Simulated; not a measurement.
## Na3P (model cell, started as anti-ReO3 type): the cell at rest: bringing the structure to rest

DFT PBEsol, scalar-relativistic, plane waves, PAW; PAW set soft_1.

The structure was built from a prototype and need not be the compound's stable phase.

It takes space group Pm-3m (No. 221, cubic). Conventional cell: a = 5.346 Å, b = 5.346 Å, c = 5.346 Å, α = 90.00°, β = 90.00°, γ = 90.00°. P has 6 Na at 2.67 Å nearest. Nearest to Na lie 2 P at 2.67 Å. Farther neighbours are not listed.

The steps of the relaxation:

```csv
step,energy less that of the first step (eV),largest force component (eV/Å),pressure (GPa),volume (Å³)
1,0.0000,0.0000,1.03,152.79
2,-0.0252,0.0000,0.41,158.50
3,-0.0306,0.0000,0.04,162.51
4*,-0.0308,0.0000,0.04,162.51
```

Relaxation steps marked * repeat the geometry before them on a plane-wave basis chosen anew for their cell, so energy and pressure can jump there.

Forces are held to the 48 operations that the run works with; a distortion that breaks them can't arise in this run.

```csv
"conventional cell, symmetrised",before,after,change
a (Å),5.346,5.457,+2.1 %
b (Å),5.346,5.457,+2.1 %
c (Å),5.346,5.457,+2.1 %
volume (Å³/atom),38.20,40.63,+6.4 %
```

Numbers from this step:

| Quantity | Value |
| --- | --- |
| pressure | 0.03573 GPa |
| gap on the k-mesh | 0.3368 eV |
| volume per atom | 40.63 Å³ |
| direct gap on mesh | 0.5120 eV |

**Question.** Which input gives these results?

The system, level and task follow from the heading and the kind of results. Meshes, cutoffs and thresholds can't be read from the results; these are the ones that the run used.

File input.yaml:

```yaml
crystal:
  lattice:
    - [5.346, 0.0, 0.0]
    - [0.0, 5.346, 0.0]
    - [0.0, 0.0, 5.346]
  atoms:
    - { symbol: P, position: [0.0, 0.0, 0.0] }
    - { symbol: Na, position: [0.5, 0.0, 0.0] }
    - { symbol: Na, position: [0.0, 0.5, 0.0] }
    - { symbol: Na, position: [0.0, 0.0, 0.5] }
kpoints:
  mp_grid: { grid: [6, 6, 6] }
hamiltonian:
  xc: pbesol
  pseudopotentials: { kind: paw, paw: { folder: soft_1 }, xc_functional: pbe }
scf:
  occupations: { method: gaussian, width: 0.02 }
output:
  forces: true
  stress: true
  eigenvalues: true
relax:
  adjacent_minimum: "off"
  f_tol: 0.005
  max_steps: 80
  cell: { stress_tol: 0.05 }
```

The run is started by

```
dft run input.yaml --threads 4 --pin off --max-ram 10240MiB --backend cpu --events-out ev --progress --plain --runs-dir out
```

Run time: 3.5 s on 4 threads of Arm Neoverse V2, shared host (cell relaxation, PBEsol, Na3P, 4 atoms, k-mesh 6×6×6, cutoff 420 eV).

[Logs are printed without paths, hosts, clocks, repeated set-up lines and the standing remarks that a program may print on its own settings, such as how far it seeks lower states.]

[Hosts, paths, dates, database ids (printed as entryN), source tags and the programs' standing remarks are cut or masked in the printed files.]
